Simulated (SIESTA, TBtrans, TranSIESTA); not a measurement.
# 9 atomic layers of Si(001), Si-terminated, between Al(100) leads (relaxed at zero bias, lead layers held): electron transport, part 4 of 4

Wanted: T(E) and the current-voltage curve of 9 atomic layers of Si(001), Si-terminated, between Al(100) leads (relaxed at zero bias, lead layers held). The current runs along the third cell vector; the first and last atoms are layers of the leads.

SIESTA 5.4.2, TranSIESTA 5.4.2 and TBtrans 5.4.2; LDA, numerical atomic orbitals (DZP), PseudoDojo norm-conserving files converted to PSML; Green functions with half-infinite leads (the session's first sound run).

So far, conductance (G₀): step 5 (transmission at zero bias) 0.150. Also open channels of the lead: step 5 3.28.

## 7. Self-consistent junction, 0 V: temperature = 600 and shift = 0.03

Level of this step: LDA, numerical atomic orbitals (DZP), PseudoDojo norm-conserving files converted to PSML; open system by non-equilibrium Green functions (TranSIESTA).

Changed here: temperature 600 K, energy shift 0.03 Ry. The electronic temperature smooths the filling and the contour's poles. The electrode was run again at this level first.

DEV.fdf reads:

```
SystemLabel DEV
NumberOfAtoms 35
NumberOfSpecies 2
%block ChemicalSpeciesLabel
  1 13 Al
  2 14 Si
%endblock ChemicalSpeciesLabel
LatticeConstant 1.0 Ang
%block LatticeVectors
  4.040000 0.000000 0.000000
  0.000000 4.040000 0.000000
  0.000000 0.000000 37.333827
%endblock LatticeVectors
AtomicCoordinatesFormat Ang
%block AtomicCoordinatesAndAtomicSpecies
  0.000000 0.000000 1.010000 1
  2.020000 2.020000 1.010000 1
  2.020000 0.000000 3.030000 1
  0.000000 2.020000 3.030000 1
  0.000000 0.000000 5.050000 1
  2.020000 2.020000 5.050000 1
  2.020000 0.000000 7.070000 1
  0.000000 2.020000 7.070000 1
  0.000000 0.000000 8.950688 1
  2.020000 2.020000 9.062992 1
  2.020000 0.000000 10.887175 1
  0.000000 2.020000 11.029634 1
  0.000000 0.000000 12.587007 2
  2.020000 -0.000000 13.886383 2
  2.020000 2.020000 15.134429 2
  -0.000000 2.020000 16.392812 2
  0.000000 0.000000 17.657100 2
  2.020000 0.000000 18.921423 2
  2.020000 2.020000 20.180318 2
  0.000000 2.020000 21.429381 2
  0.000000 0.000000 22.731397 2
  2.020000 0.000000 24.291261 1
  0.000000 2.020000 24.434438 1
  0.000000 0.000000 26.385585 1
  2.020000 2.020000 26.267788 1
  2.020000 -0.000000 28.303128 1
  0.000000 2.020000 28.281997 1
  0.000000 0.000000 30.263827 1
  2.020000 2.020000 30.263827 1
  2.020000 0.000000 32.283827 1
  0.000000 2.020000 32.283827 1
  0.000000 0.000000 34.303827 1
  2.020000 2.020000 34.303827 1
  2.020000 0.000000 36.323827 1
  0.000000 2.020000 36.323827 1
%endblock AtomicCoordinatesAndAtomicSpecies
XC.Functional LDA
XC.Authors PW92
PAO.BasisSize DZP
PAO.EnergyShift 0.03 Ry
PAO.SplitNorm 0.15
Mesh.Cutoff 250 Ry
ElectronicTemperature 600 K
Spin non-polarized
MaxSCFIterations 200
SCF.MustConverge true
SCF.DM.Tolerance 0.002
SCF.H.Tolerance 0.03 eV
TS.SCF.DM.Tolerance 0.0001
TS.SCF.H.Tolerance 2.205e-04 Ry
SCF.Mixer.Method Pulay
SCF.Mixer.Weight 0.05
SCF.Mixer.History 10
WriteMullikenPop 1
%block kgrid.MonkhorstPack
  6 0 0 0.0
  0 6 0 0.0
  0 0 2 0.0
%endblock kgrid.MonkhorstPack
%block TS.Elecs
  Left
  Right
%endblock TS.Elecs
%block TS.Elec.Left
  HS ELEC.TSHS
  DM-init bulk
  chemical-potential Left
  semi-inf-direction -A3
  electrode-position 1
  bulk true
  Eta 0.0001 eV
  Out-of-core true
  tbt.Out-of-core false
%endblock TS.Elec.Left
%block TS.Elec.Right
  HS ELEC.TSHS
  DM-init bulk
  chemical-potential Right
  semi-inf-direction +A3
  electrode-position end -1
  bulk true
  Eta 0.0001 eV
  Out-of-core true
  tbt.Out-of-core false
%endblock TS.Elec.Right
%block TS.ChemPots
  Left
  Right
%endblock TS.ChemPots
%block TS.ChemPot.Left
  mu V/2
  contour.eq
    begin
      C-Left
      T-Left
    end
%endblock TS.ChemPot.Left
%block TS.Contour.C-Left
  part circle
  from -30.0 eV + V/2 to -10 kT + V/2
  points 25
  method g-legendre
%endblock TS.Contour.C-Left
%block TS.Contour.T-Left
  part tail
  from prev to inf
  points 10
  method g-fermi
%endblock TS.Contour.T-Left
%block TS.ChemPot.Right
  mu -V/2
  contour.eq
    begin
      C-Right
      T-Right
    end
%endblock TS.ChemPot.Right
%block TS.Contour.C-Right
  part circle
  from -30.0 eV - V/2 to -10 kT - V/2
  points 25
  method g-legendre
%endblock TS.Contour.C-Right
%block TS.Contour.T-Right
  part tail
  from prev to inf
  points 10
  method g-fermi
%endblock TS.Contour.T-Right
TS.Elecs.Neglect.Principal true
TS.Contours.Eq.Pole 2.5 eV
%block TS.Contours.nEq
  neq
%endblock TS.Contours.nEq
%block TS.Contour.nEq.neq
  part line
  from -|V|/2 - 5 kT to |V|/2 + 5 kT
  delta 0.02 eV
  method mid-rule
%endblock TS.Contour.nEq.neq
Diag.ParallelOverK true
SaveElectrostaticPotential true
DM.UseSaveDM true
SolutionMethod transiesta
TS.Voltage 0 eV
TS.SCF.dQ.Converge false
TS.Contours.nEq.Eta 0.005 eV
```

Command:

```
$ OMP_NUM_THREADS=1 mpirun -n 4 siesta DEV.fdf > main.v0.scf0.out
```

Log:

```text
[...]
initatomlists: Number of atoms, orbitals, and projectors:     35   455   630
siesta: k-grid: Number of k-points = 46
ts: Voltage                                         =    0.0000 Volts
Attempting to read DM, EDM from TSDE file... Failed...
Attempting to read DM from file... Failed...
InitMesh: MESH = 40 x 40 x 360 = 576000
[...]
iscf     Eharris(eV)        E_KS(eV)     FreeEng(eV)     dDmax    Ef(eV) dHmax(eV)
[...]
ts-scf:   42    -3251.179603    -3251.178863    -3251.178863  0.000060 -3.527260  0.007596
[...]
ts-scf:   44    -3251.177343    -3251.178815    -3251.178815  0.000110 -3.527260  0.005963
ts-q:    63.748    21.613     2.304    21.613     2.346  0.991E-02
ts-scf:   45    -3251.186643    -3251.182697    -3251.182697  0.000058 -3.527260  0.002230
[...]
SCF Convergence by DM+H criterion
max |DM_out - DM_in|         :     0.0000584302
max |H_out - H_in|      (eV) :     0.0022300218
     Q(TS) - Q(dev)          :     0.0099059037
SCF cycle converged after 45 iterations
Total charge                  [Q]  :    114.00991
Excess charge                [dQ]  :  9.90590E-03
siesta:         Total =   -2711.411008
siesta:         Fermi =      -3.527260
Job completed
```

Run time: 10 min. Hardware: 4 MPI ranks of Intel Xeon Platinum 8259CL at 2.50GHz (Skylake/Cascade Lake), shared host; peak memory 1.3 GiB.

Numbers from this step:

```yaml
excess_charge_of_the_open_region: 0.00991 e
```

The open region is not held to a fixed charge; it ends 0.0099 electron over neutrality, which is small.

## 8. T(E) at 0 V: temperature = 600 and shift = 0.03

This step: LDA, numerical atomic orbitals (DZP), PseudoDojo norm-conserving files converted to PSML; open system by non-equilibrium Green functions (TBtrans 5.4.2).

TBT.fdf reads:

```
TS.Voltage 0 eV
%block TBT.k
  12 0 0 0.0
  0 12 0 0.0
  0 0 1 0.0
%endblock TBT.k
%block TBT.Contour.line
  from -1.02 eV to 1.02 eV
  delta 0.04 eV
  method mid-rule
%endblock TBT.Contour.line
TBT.T.Bulk true
TBT.DOS.Gf true
TBT.T.Eig 0
TBT.Elecs.Eta 0.0001 eV
%include DEV.fdf
```

Command:

```
$ OMP_NUM_THREADS=1 mpirun -n 4 tbtrans TBT.fdf > main.v0.tbt0.out
```

Log:

```text
[set-up: chosen lines alone; mixer, timer, moment and ruler lines and repeats of a warning are left out throughout]
                           *  WELCOME TO TBtrans  *
reinit: Reading from file TBT.fdf
reinit: System Label: DEV
tbt: Number of transport k-points = 74
tbt: Electronic temperature (reference)             =  600.0000 K
tbt: No applied bias
tbt:           >> Electrodes <<
tbt: >> Left
tbt:   Chemical shift                               =    0.000000 eV
tbt:   Electronic temperature                       =  600.000000 K
[...]
tbt:   Electronic temperature                       =  600.000000 K
tbt:   Electrode self-energy imaginary Eta          =  0.1000E-03 eV
ts:              >> TBtrans contour <<
 Left principal cell is perfect!
 Right principal cell is perfect!
Region (19): [A]-device
  [ 9 -- 27 ]
  [ 1 -- 8 ]
  [ 9 -- 14 ]
  [ 28 -- 35 ]
  [ 21 -- 27 ]
Region (4): [TRI] device region
tbt: [memory] sum of electrode and sparse: 12.436 MB
tbt: Estimated file size of DEV.TBT.nc: 6.602 MB
[...]
Currents (ensure entire Fermi function window):
Left -> Right, V [V] / I [A]:  0.00000     V /  0.00000     A
Left -> Right, V [V] / P [W]:  0.00000     V /  0.00000     W
```

Elapsed: 3.4 min, on 4 MPI ranks; peak memory 0.26 GiB.

This step gave:

```
transmission at the Fermi level : 0.1426
open channels of the lead       : 3.422
conductance                     : 0.1489 G₀
conductance per area            : 7.07e13 S/m²
```

One spin. The transmission by energy, zero at the Fermi level:

energy (eV), transmission and a bar from the least value:
```
   -1.000      0.335 ####################
   -0.920      0.323 ###################
   -0.800      0.246 ############
   -0.720      0.191 #######
   -0.600      0.164 #####
   -0.520      0.127 #
   -0.440      0.114 
   -0.320      0.118 
   -0.240      0.127 #
   -0.160      0.137 ##
   -0.040      0.147 ###
    0.000      0.143 ###
    0.040      0.145 ###
    0.160      0.167 #####
    0.240      0.185 #######
    0.320      0.233 ###########
    0.440      0.221 ##########
    0.520      0.264 ##############
    0.600      0.298 #################
    0.720      0.322 ###################
    0.800      0.331 ####################
    0.920      0.341 #####################
    1.000      0.438 ##############################
```

The conductance is 0.149 G0, 1.0 % under that of the case first run. Per area that is a resistance of 0.0141 Ω µm².

## 9. Current against voltage

This step: LDA, numerical atomic orbitals (DZP), PseudoDojo norm-conserving files converted to PSML; open system by non-equilibrium Green functions (SIESTA post-processed).

The currents of all voltages are gathered, beside the estimate that a fixed zero-bias T(E) would give.

Current through one cell, both spins against bias:

```
bias (V)  self-consistent (μA)  from the zero-bias transmission (μA)
   0.000                     0                                     0
   0.200                  2.25                                  2.33
   0.400                  4.32                                  4.73
```

## 10. Outcome

| Item | Value |
| --- | --- |
| conductance, first run | 0.150 G₀ |
| conductance, temperature 600 K, energy shift 0.03 Ry | 0.149 G₀ |
| largest force component left on a free atom in the relaxation shown, at its settings | 0.0469 eV/Å |
| current at 0.4 V, temperature 600 K, energy shift 0.03 Ry | 4.32 μA |

The zero-bias conductance is 0.150 G0; for this first case no current-voltage curve was obtained, because fewer than two biased runs ended. In the case first run the junction passes 4.6 % of what the lead's channels allow. At 0.4 V the self-consistent current is 0.91 times what the zero-bias transmission gives. The transverse mesh and the energy step were not refined, so the conductance is not shown to be converged. TranSIESTA warns that the electrodes have fewer than the 20 k-points along the current that it recommends. The barrier is strained to the lead's lattice, with one termination and registry; semilocal functionals give it too small a gap. Of the session's 13 records, 5 are not shown: repeated electrode runs and relaxations, cycles of the same form as earlier ones, some side tests of settings, or summaries that rest on unsound runs.

[Logs are printed without paths, hosts, clocks, repeated set-up lines and the standing remarks that a program may print on its own settings, such as how far it seeks lower states.]

[Hosts, paths, dates, database ids (printed as entryN), source tags and the programs' standing remarks are cut or masked in the printed files.]

[The hand estimate by Mott's formula is printed only where it lies within 25 % of the full integral.]
